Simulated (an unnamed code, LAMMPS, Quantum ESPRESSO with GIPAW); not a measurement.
# NMR parameters of a model of hydrous aluminosilicate glass, Si5Al6Li4H2O22, part 2 of 3

LAMMPS, the unnamed code and Quantum ESPRESSO with GIPAW; PBE.

So far. Step 1 (Melt and quench): After the quench: 2 Li replaced by H on a nearby oxygen, under-bonded ones first and one H each.

## (2) Relaxing the model (continued)

Level of this step: DFT, PBE-D3(BJ), plane waves, PAW, scalar-relativistic, relaxation; PAW set soft_1 (unnamed code).

Relaxation path:

| step | energy less that of the first step (eV) | largest force component (eV/Å) | pressure (GPa) | volume (Å³) |
| --- | --- | --- | --- | --- |
| 1 | 0.0000 | 3.8806 | 7.63 | 441.31 |
| 2 | -2.1815 | 2.2453 | 3.87 | 447.33 |
| 3 | -3.4369 | 0.7698 | -0.20 | 454.63 |
| 4 | -3.6494 | 0.3356 | -0.38 | 455.60 |
| 5 | -3.7083 | 0.2586 | -0.29 | 454.92 |
| 6 | -3.7589 | 0.3715 | 0.05 | 453.53 |
| 7 | -3.7845 | 0.5376 | 0.01 | 452.37 |
| 8 | -3.8361 | 0.1792 | -0.04 | 451.85 |
| 9 | -3.8585 | 0.2351 | -0.06 | 451.11 |
| 10 | -3.8671 | 0.4170 | -0.07 | 450.64 |
| 11 | -3.8914 | 0.2422 | 0.06 | 449.77 |
| 12 | -3.9038 | 0.1018 | -0.03 | 449.33 |
| 13 | -3.9083 | 0.1033 | -0.01 | 448.94 |
| 14 | -3.9085 | 0.0817 | 0.04 | 449.02 |
| 15 | -3.9153 | 0.0615 | -0.01 | 448.63 |
| 16 | -3.9162 | 0.0436 | 0.00 | 448.57 |
| 17 | -3.9159 | 0.0861 | 0.00 | 448.57 |
| 18 | -3.9170 | 0.0144 | 0.00 | 448.62 |
| 19* | -4.0037 | 0.0147 | 0.29 | 448.62 |
| 20 | -4.0068 | 0.0375 | -0.07 | 450.48 |
| 21* | -4.0109 | 0.0376 | -0.06 | 450.48 |

Relaxation steps marked * repeat the geometry before them on a plane-wave basis chosen anew for their cell, so energy and pressure can jump there. Relaxation step 17 was tried and not accepted.

| cell as run | before | after | change |
| --- | --- | --- | --- |
| a (Å) | 7.613 | 7.668 | +0.7 % |
| b (Å) | 7.613 | 7.377 | -3.1 % |
| c (Å) | 7.613 | 8.004 | +5.1 % |
| α (°) | 90.00 | 94.41 | +4.9 % |
| β (°) | 90.00 | 92.30 | +2.6 % |
| γ (°) | 90.00 | 92.79 | +3.1 % |
| volume (Å³/atom) | 11.32 | 11.55 | +2.1 % |

The atoms that moved most (Å, as changes of fractional coordinates times the final cell):

| atom | dx | dy | dz | length |
| --- | --- | --- | --- | --- |
| H16 | 0.256 | -0.460 | -0.385 | 0.652 |
| H17 | -0.071 | -0.345 | -0.387 | 0.523 |
| O19 | -0.126 | 0.390 | 0.195 | 0.455 |
| Li15 | -0.222 | 0.366 | 0.143 | 0.452 |
| O18 | 0.241 | 0.331 | 0.102 | 0.422 |
| O27 | 0.252 | 0.062 | 0.239 | 0.353 |
| O21 | 0.137 | 0.163 | -0.249 | 0.328 |
| Li14 | -0.139 | -0.295 | -0.020 | 0.326 |

Final coordinates:

```xyz
39
Lattice="7.6644 -0.1862 -0.1608 -0.1862 7.3688 -0.2974 -0.1608 -0.2974 7.9968" Properties=species:S:1:pos:R:3 pbc="T T T"
Si    6.2659    4.5321    7.7594
Si    5.3560    6.7919    2.8399
Si    0.4384    5.7718    4.0193
Si    6.6996    0.5356    0.4499
Si    2.1375    6.5104    6.5191
Al    4.1091    1.9923    3.8581
Al    1.0760    2.7911    4.9323
Al    1.3107    5.3606    1.3483
Al    4.0097    4.1653    1.5453
Al    6.2145    2.2260    6.0279
Al    3.6529    3.9246    6.3427
Li    1.8578    1.9960    7.5830
Li    1.2399    2.6094    2.1193
Li    4.5588   -0.0234    6.2189
Li    6.4104    3.8464    2.8667
H     2.0009    0.8665    3.6555
H     1.2242    0.4164    0.6864
O     6.1893    0.4339    1.9952
O     1.7021    6.4095    0.0111
O    -0.2835    1.7551    5.1086
O     4.3491    5.7556    2.1425
O     3.4551    5.6246    6.0417
O     0.8936    6.2838    5.4653
O     0.6301    1.2557    0.7553
O     2.3051    3.8999    1.2802
O     5.7726    1.2053    7.4082
O     1.2915    6.4210    2.7892
O     4.7496    0.3905    4.1877
O     6.2075    6.1331    7.4645
O     0.5666    4.1186    3.8410
O     2.8486    0.6427    6.8435
O     4.8282    4.2450   -0.0986
O     4.7277    2.9610    2.5621
O     2.2495    1.8298    3.7279
O     7.2626    4.5310    1.1281
O     2.0663    3.2742    6.2520
O     6.4832    5.8801    3.6416
O     6.8955    3.7643    6.5126
O     4.6492    2.8405    5.3294
```

## (3) Field gradients

Quadrupolar couplings follow from the ground-state density, with its shape near the nuclei restored by PAW, so they come from a single point.

This step: DFT, PBE, plane waves, PAW, scalar-relativistic, field gradients; PAW set soft_1, on the relaxed atoms.

File input.yaml:

```yaml
crystal:
  lattice:
    - [7.66443781, -0.18615859, -0.16084752]
    - [-0.18615859, 7.36883247, -0.29742881]
    - [-0.16084752, -0.29742881, 7.99681456]
  atoms:
    - { symbol: Si, position: [0.85523488, 0.67752098, 1.01271321] }
    - { symbol: Si, position: [0.73055077, 0.95652301, 0.40539965] }
[... 31 atom lines left out ...]
    - { symbol: O, position: [0.31032479, 0.27563549, 0.48266288] }
    - { symbol: O, position: [0.96716035, 0.64677147, 0.18457668] }
    - { symbol: O, position: [0.29827105, 0.48438702, 0.80582746] }
    - { symbol: O, position: [0.87687524, 0.84047284, 0.50427601] }
    - { symbol: O, position: [0.93141651, 0.56885438, 0.85429235] }
    - { symbol: O, position: [0.63160808, 0.42948382, 0.69512078] }
  symmetry: { detect: false }
kpoints:
  mp_grid: { grid: [2, 2, 2] }
scf:
  occupations: { method: fixed }
hamiltonian:
  xc: pbe
  pseudopotentials: { kind: paw, frozen_core: stored, paw: { folder: soft_1 } }
output:
  forces: true
  stress: true
  efg:
    quadrupole_moments_barn: { Al: 0.1466, Li: -0.0401, H: 0.00285783, O: -0.02558 }
  write_density: true
  write_potential: true
  elf: true
  volumetric_format: npy
```

Started as:

```
> dft run input.yaml --threads 4 --pin off --max-ram 16384MiB --backend cpu --events-out ev --progress --plain --runs-dir out
```

Numbers of over 12 decimals in the logs are rounded to 6 here.

The log of the run:

```text
[... set-up, SCF cycles and energies left out ...]
--- PAW observables at the nuclei: V_zz in 10²¹ V/m², potentials from the cell's mean, atoms counted from 1 ---
  atom   1  Si V_zz =    +2.992829   η = 0.9137   by run symmetry: not_imposed
            electrostatic potential = -1354.964280 V   contact ρ = none
  atom   2  Si V_zz =    -1.983668   η = 0.6222   by run symmetry: not_imposed
            electrostatic potential = -1354.825257 V   contact ρ = none
  atom   3  Si V_zz =    -2.026797   η = 0.6404   by run symmetry: not_imposed
            electrostatic potential = -1354.986168 V   contact ρ = none
  atom   4  Si V_zz =    -2.764274   η = 0.4857   by run symmetry: not_imposed
            electrostatic potential = -1354.543402 V   contact ρ = none
  atom   5  Si V_zz =    -2.894117   η = 0.2921   by run symmetry: not_imposed
            electrostatic potential = -1355.920889 V   contact ρ = none
  atom   6  Al V_zz =    -2.662404   η = 0.4991   by run symmetry: not_imposed   C_q = -9.4376 MHz
            electrostatic potential = -1225.837903 V   contact ρ = none
  atom   7  Al V_zz =    -4.304516   η = 0.9728   by run symmetry: not_imposed   C_q = -15.2585 MHz
            electrostatic potential = -1226.506905 V   contact ρ = none
  atom   8  Al V_zz =    +1.823778   η = 0.7581   by run symmetry: not_imposed   C_q = +6.4649 MHz
            electrostatic potential = -1226.152200 V   contact ρ = none
  atom   9  Al V_zz =    +2.546885   η = 0.2192   by run symmetry: not_imposed   C_q = +9.0281 MHz
            electrostatic potential = -1226.546899 V   contact ρ = none
  atom  10  Al V_zz =    -2.147303   η = 0.9367   by run symmetry: not_imposed   C_q = -7.6117 MHz
            electrostatic potential = -1226.714231 V   contact ρ = none
  atom  11  Al V_zz =    +3.766592   η = 0.2339   by run symmetry: not_imposed   C_q = +13.3517 MHz
            electrostatic potential = -1226.199102 V   contact ρ = none
  atom  12  Li V_zz =    +0.330283   η = 0.5821   by run symmetry: not_imposed   C_q = -0.3202 MHz
            electrostatic potential = -168.415864 V   contact ρ = none
  atom  13  Li V_zz =    +0.220249   η = 0.8243   by run symmetry: not_imposed   C_q = -0.2136 MHz
            electrostatic potential = -167.025784 V   contact ρ = none
  atom  14  Li V_zz =    -0.139079   η = 0.3857   by run symmetry: not_imposed   C_q = +0.1349 MHz
            electrostatic potential = -168.149376 V   contact ρ = none
  atom  15  Li V_zz =    -0.256547   η = 0.3560   by run symmetry: not_imposed   C_q = +0.2488 MHz
            electrostatic potential = -167.462588 V   contact ρ = none
  atom  16  H  V_zz =    +3.141058   η = 0.0680   by run symmetry: not_imposed   C_q = +0.2171 MHz
            electrostatic potential = -35.966223 V   contact ρ = none
  atom  17  H  V_zz =    +2.079085   η = 0.1227   by run symmetry: not_imposed   C_q = +0.1437 MHz
            electrostatic potential = -36.299719 V   contact ρ = none
  atom  18  O  V_zz =   +10.241075   η = 0.1193   by run symmetry: not_imposed   C_q = -6.3343 MHz
            electrostatic potential = -619.084661 V   contact ρ = none
  atom  19  O  V_zz =    +7.124964   η = 0.6832   by run symmetry: not_imposed   C_q = -4.4069 MHz
            electrostatic potential = -619.722918 V   contact ρ = none
  atom  20  O  V_zz =    +3.479994   η = 0.5192   by run symmetry: not_imposed   C_q = -2.1525 MHz
            electrostatic potential = -620.813678 V   contact ρ = none
  atom  21  O  V_zz =    +7.425380   η = 0.2346   by run symmetry: not_imposed   C_q = -4.5928 MHz
            electrostatic potential = -619.989998 V   contact ρ = none
  atom  22  O  V_zz =    +6.562132   η = 0.5381   by run symmetry: not_imposed   C_q = -4.0588 MHz
            electrostatic potential = -619.981801 V   contact ρ = none
  atom  23  O  V_zz =    +9.806152   η = 0.1719   by run symmetry: not_imposed   C_q = -6.0653 MHz
            electrostatic potential = -619.599482 V   contact ρ = none
  atom  24  O  V_zz =    -9.507807   η = 0.7965   by run symmetry: not_imposed   C_q = +5.8808 MHz
            electrostatic potential = -618.542383 V   contact ρ = none
  atom  25  O  V_zz =    -3.711521   η = 0.6535   by run symmetry: not_imposed   C_q = +2.2957 MHz
[...]
atom  26  O  V_zz =    +7.709314   η = 0.1804   by run symmetry: not_imposed   C_q = -4.7684 MHz
[...]
atom  27  O  V_zz =    -5.630525   η = 0.8494   by run symmetry: not_imposed   C_q = +3.4826 MHz
[...]
atom  28  O  V_zz =    +6.321826   η = 0.8284   by run symmetry: not_imposed   C_q = -3.9102 MHz
[...]
atom  29  O  V_zz =    +9.414900   η = 0.1986   by run symmetry: not_imposed   C_q = -5.8233 MHz
[...]
atom  30  O  V_zz =    +6.839267   η = 0.4270   by run symmetry: not_imposed   C_q = -4.2302 MHz
[...]
atom  31  O  V_zz =    +4.180427   η = 0.2368   by run symmetry: not_imposed   C_q = -2.5857 MHz
[...]
atom  32  O  V_zz =    -8.202318   η = 0.6011   by run symmetry: not_imposed   C_q = +5.0733 MHz
            electrostatic potential = -618.485666 V   contact ρ = none
  atom  33  O  V_zz =    +4.406603   η = 0.7350   by run symmetry: not_imposed   C_q = -2.7256 MHz
            electrostatic potential = -620.069570 V   contact ρ = none
  atom  34  O  V_zz =   +10.083806   η = 0.7731   by run symmetry: not_imposed   C_q = -6.2371 MHz
            electrostatic potential = -617.860087 V   contact ρ = none
  atom  35  O  V_zz =    -5.744388   η = 0.9487   by run symmetry: not_imposed   C_q = +3.5530 MHz
            electrostatic potential = -619.333727 V   contact ρ = none
  atom  36  O  V_zz =    +5.401991   η = 0.9166   by run symmetry: not_imposed   C_q = -3.3412 MHz
            electrostatic potential = -620.511330 V   contact ρ = none
  atom  37  O  V_zz =    +9.821468   η = 0.2480   by run symmetry: not_imposed   C_q = -6.0748 MHz
            electrostatic potential = -619.047980 V   contact ρ = none
  atom  38  O  V_zz =    +5.548208   η = 0.5384   by run symmetry: not_imposed   C_q = -3.4317 MHz
            electrostatic potential = -620.085332 V   contact ρ = none
  atom  39  O  V_zz =    -5.896323   η = 0.1983   by run symmetry: not_imposed   C_q = +3.6470 MHz
            electrostatic potential = -619.222516 V   contact ρ = none
--- Band table (eV; the first three rows and the last of 8) ---
[...]
```

It took 15 s on 4 threads of Arm Neoverse V1, shared host; peak memory 1.5 GiB; 59 s of CPU time.

The largest coupling is 15.3 MHz, on Al7 (Al[4]).

ELF in the bc plane at fractional x = 0.177, with atoms of Al and Li and H and O within 0.2 Å of it. It is the smooth field of the valence electrons, not physical close to the nuclei.

Values, 12 rows by 16 columns, each cell a mean:
```
0.10 0.04 0.07 0.07 0.02 0.01 0.04 0.12 0.10 0.03 0.02 0.11 0.40 0.59 0.59 0.41
0.12 0.06 0.05 0.02 0.01 0.07 0.33 0.53 0.47 0.22 0.04 0.02 0.10 0.24 0.33 0.28
0.42 0.07 0.02 0.02 0.06 0.15 0.45 0.67 0.63 0.33 0.05 0.08 0.50 0.76 0.74 0.77
0.55 0.09 0.02 0.07 0.13 0.08 0.10 0.24 0.27 0.13 0.04 0.14 0.63 0.74 0.60 0.79
0.21 0.02 0.02 0.06 0.11 0.06 0.04 0.08 0.41 0.52 0.39 0.22 0.38 0.66 0.66 0.51
0.11 0.03 0.10 0.19 0.35 0.39 0.12 0.38 0.79 0.81 0.76 0.51 0.21 0.34 0.41 0.29
0.50 0.10 0.19 0.33 0.49 0.42 0.11 0.27 0.69 0.77 0.61 0.26 0.44 0.77 0.73 0.76
0.64 0.12 0.04 0.12 0.15 0.16 0.21 0.05 0.16 0.21 0.12 0.17 0.61 0.74 0.60 0.81
0.22 0.03 0.07 0.09 0.06 0.71 0.84 0.12 0.15 0.17 0.10 0.08 0.36 0.69 0.70 0.54
0.08 0.29 0.51 0.63 0.37 0.12 0.11 0.20 0.42 0.37 0.14 0.03 0.04 0.13 0.19 0.10
0.43 0.84 0.77 0.77 0.71 0.24 0.05 0.23 0.32 0.25 0.11 0.08 0.42 0.72 0.71 0.50
0.29 0.47 0.55 0.61 0.35 0.07 0.01 0.04 0.06 0.05 0.05 0.26 0.70 0.83 0.81 0.69
```
Columns run along b (7.4 Å), rows up along c (8.0 Å). Atoms in or near the plane, at fractional coordinates: Al at (0.41, 0.64), Al at (0.74, 0.20), Li at (0.37, 0.28), H at (0.06, 0.09), O at (0.89, 0.72), O at (0.89, 0.39).

Electrostatic potential energy in the bc plane at fractional x = 0.177, with atoms of Al and Li and H and O within 0.2 Å of it. With pseudopotentials it is smooth inside the atoms' cores, unlike the true potential.

Ten even steps from '0' (-29 eV) to '9' (10 eV), each cell a mean:
```
999988778999999998788
899998778999999999888
899998889999999998877
899999999999999998777
999999988889999996226
999999865568999992003
999998646656899982004
999998569955899875348
999998558756888754578
999998644457678621378
999888876676357621478
998888888887678754347
999898888899999873003
999998876789998881002
999998621589987774116
999998400378875445689
999998522588855885689
999988766888856995689
866778888999855765789
503558999999875556678
635778888999988785138
888888888999999995248
```
Columns run along b (7.4 Å; values clipped at the 3rd and 97th percentile), rows up along c (8.0 Å). Atoms in or near the plane, at fractional coordinates: Al at (0.41, 0.64), Al at (0.74, 0.20), Li at (0.37, 0.28), H at (0.06, 0.09), O at (0.89, 0.72), O at (0.89, 0.39).

## (4) The SCF step for GIPAW

gipaw.x reads the ground state of pw.x, so the SCF is repeated there with files that carry the core reconstruction and a tight threshold.

A patched development version of Quantum ESPRESSO. The PAW files were made with ld1.x from the pslibrary 1.0.0 recipes, with GIPAW reconstruction switched on.

File scf.in:

```
&control
  calculation = 'scf'
  prefix = 'x'
  outdir = './tmp/'
  pseudo_dir = './'
/
&system
  ibrav = 0
  nat = 39
  ntyp = 5
  ecutwfc = 50
  ecutrho = 330
  nbnd = 92
  nosym = .true.
/
&electrons
  conv_thr = 1.0d-09
  mixing_beta = 0.7
  electron_maxstep = 100
/
ATOMIC_SPECIES
  Si 28.085 Si.pbe-n-kjpaw_psl.1.0.0-gipaw.UPF
  Al 26.982 Al.pbe-n-kjpaw_psl.1.0.0-gipaw.UPF
  Li 6.940 Li.pbe-sl-kjpaw_psl.1.0.0-gipaw.UPF
  H 1.008 H.pbe-kjpaw_psl.1.0.0-gipaw.UPF
  O 15.999 O.pbe-n-kjpaw_psl.1.0.0-gipaw.UPF
CELL_PARAMETERS angstrom
  7.66443781 -0.18615859 -0.16084752
  -0.18615859 7.36883247 -0.29742881
  -0.16084752 -0.29742881 7.99681456
ATOMIC_POSITIONS crystal
  Si 0.85523488 0.67752098 1.01271321
  Si 0.73055077 0.95652301 0.40539965
  Si 0.08801378 0.80707098 0.53440369
  Si 0.87812093 0.09799598 0.07757231
  Si 0.31934106 0.92612710 0.85608706
  Al 0.55412861 0.30475318 0.50493422
  Al 0.16364676 0.40854522 0.63527565
  Al 0.19319732 0.74042710 0.20002746
  Al 0.54218169 0.58807767 0.22601714
  Al 0.83589023 0.35483472 0.78379636
  Al 0.50797659 0.57871829 0.82489138
  Li 0.27034987 0.31667023 0.96546665
  Li 0.17667875 0.36997046 0.28233522
  Li 0.61248320 0.04424990 0.79163399
  Li 0.85829162 0.55966939 0.39655536
  H 0.27436152 0.14341367 0.46797745
  H 0.16320614 0.06431979 0.09150490
  O 0.81537723 0.09034543 0.26926386
  O 0.24420290 0.87754652 0.03893889
  O -0.01696802 0.26392086 0.64830380
  O 0.59358825 0.80858367 0.30992660
  O 0.48710511 0.80770329 0.79535209
  O 0.15320141 0.88565784 0.71946014
  O 0.08866178 0.17679183 0.10280704
  O 0.31789915 0.54481623 0.18674760
  O 0.77848775 0.22159664 0.95029094
  O 0.19827523 0.89196623 0.38595534
  O 0.63321960 0.09077809 0.53977797
  O 0.85225802 0.89354629 0.98381032
  O 0.09863294 0.58175076 0.50393696
  O 0.39310826 0.13220588 0.86860575
  O 0.64483793 0.59328290 0.02270769
  O 0.63465972 0.43196285 0.34922414
  O 0.31032479 0.27563549 0.48266288
  O 0.96716035 0.64677147 0.18457668
  O 0.29827105 0.48438702 0.80582746
  O 0.87687524 0.84047284 0.50427601
  O 0.93141651 0.56885438 0.85429235
  O 0.63160808 0.42948382 0.69512078
K_POINTS automatic
  2 2 2 1 1 1
```

Started as:

```
> mpirun -np 4 pw.x -nk 2 -in scf.in > scf.out
```

The log of the run:

```text
bravais-lattice index     =            0
     lattice parameter (alat)  =      14.4911  a.u.
     unit-cell volume          =    3039.9907 (a.u.)^3
     number of atoms/cell      =           39
     number of atomic types    =            5
     number of electrons       =       184.00
     number of Kohn-Sham states=           92
     kinetic-energy cutoff     =      50.0000  Ry
     charge density cutoff     =     330.0000  Ry
     scf convergence threshold =      1.0E-09
     mixing beta               =       0.7000
     number of iterations used =            8  plain     mixing
     Exchange-correlation= SLA-PW-PBX-PBC
                           (   1   4   3   4   0   0   0)
[...]
Si                4.00    28.08500     Si( 1.00)
     Al                3.00    26.98200     Al( 1.00)
     Li                3.00     6.94000     Li( 1.00)
     H                 1.00     1.00800     H ( 1.00)
     O                 6.00    15.99900     O ( 1.00)

     No symmetry found
[...]
number of k points=     4
[...]
Dense  grid:   307749 G-vectors     FFT dimensions: (  90,  81,  90)

     Smooth grid:   145191 G-vectors     FFT dimensions: (  72,  64,  72)

     Check: negative core charge=   -0.000003

     Initial potential from superposition of free atoms

     starting charge     183.9650, renormalised to     184.0000
     Starting wfcs are  154 randomized atomic wfcs

     Self-consistent Calculation

     iteration #  1     ecut=    50.00 Ry     beta= 0.70
     Davidson diagonalization with overlap
     ethr =  1.00E-02,  avg # of iterations =  2.0

     total energy              =   -1446.85566942 Ry
     estimated scf accuracy    <      11.04457458 Ry

     iteration #  2     ecut=    50.00 Ry     beta= 0.70
     Davidson diagonalization with overlap
     ethr =  6.00E-03,  avg # of iterations =  7.0

     total energy              =   -1453.22330502 Ry
     estimated scf accuracy    <       4.10672321 Ry

     iteration #  3     ecut=    50.00 Ry     beta= 0.70
     Davidson diagonalization with overlap
     ethr =  2.23E-03,  avg # of iterations =  3.0

     total energy              =   -1453.16454570 Ry
     estimated scf accuracy    <       1.09581858 Ry

     iteration #  4     ecut=    50.00 Ry     beta= 0.70
     Davidson diagonalization with overlap
     ethr =  5.96E-04,  avg # of iterations =  7.0

     total energy              =   -1453.81224131 Ry
     estimated scf accuracy    <       0.14918086 Ry

     iteration #  5     ecut=    50.00 Ry     beta= 0.70
     Davidson diagonalization with overlap
     ethr =  8.11E-05,  avg # of iterations = 10.8

     total energy              =   -1453.90932182 Ry
     estimated scf accuracy    <       0.22984801 Ry

     iteration #  6     ecut=    50.00 Ry     beta= 0.70
     Davidson diagonalization with overlap
     ethr =  8.11E-05,  avg # of iterations =  5.0

     total energy              =   -1453.91811905 Ry
     estimated scf accuracy    <       0.04472078 Ry

[...]
total energy              =   -1453.95412643 Ry
[...]
iteration # 28     ecut=    50.00 Ry     beta= 0.70
     Davidson diagonalization with overlap
     ethr =  2.43E-12,  avg # of iterations =  9.8

     total energy              =   -1453.95412644 Ry
     estimated scf accuracy    <          7.8E-09 Ry

     iteration # 29     ecut=    50.00 Ry     beta= 0.70
     Davidson diagonalization with overlap
     ethr =  2.43E-12,  avg # of iterations =  1.2

     total energy              =   -1453.95412643 Ry
     estimated scf accuracy    <          6.8E-09 Ry

     iteration # 30     ecut=    50.00 Ry     beta= 0.70
     Davidson diagonalization with overlap
     ethr =  2.43E-12,  avg # of iterations =  3.5

     End of self-consistent calculation
     [one-electron energies left out]

!    total energy              =   -1453.95412643 Ry
     total all-electron energy =     -9192.171658 Ry
     estimated scf accuracy    <          7.0E-10 Ry

     The total energy is the sum of the following terms:
     one-electron contribution =    -398.40775458 Ry
     hartree contribution      =     297.73711339 Ry
     xc contribution           =    -230.64761567 Ry
     ewald contribution        =    -526.32789733 Ry
     one-center paw contrib.   =    -596.30797224 Ry

     convergence has been achieved in  30 iterations
[...]
JOB DONE.
```

(Part 2 of 3 ends here.)

[Banner, clock, file and message-heading lines were taken out of the pw.x and gipaw.x logs.]

[Logs are printed without paths, hosts, clocks, repeated set-up lines and the standing remarks that a program may print on its own settings, such as how far it seeks lower states.]

[Hosts, paths, dates, database ids (printed as entryN), source tags and the programs' standing remarks are cut or masked in the printed files.]

[Where a shifted k mesh is named, it is that of the shielding runs; field gradients and relaxations by the unnamed code can have run on the unshifted mesh.]

[This study's Quantum ESPRESSO runs used a patched development version (8.0dev).]
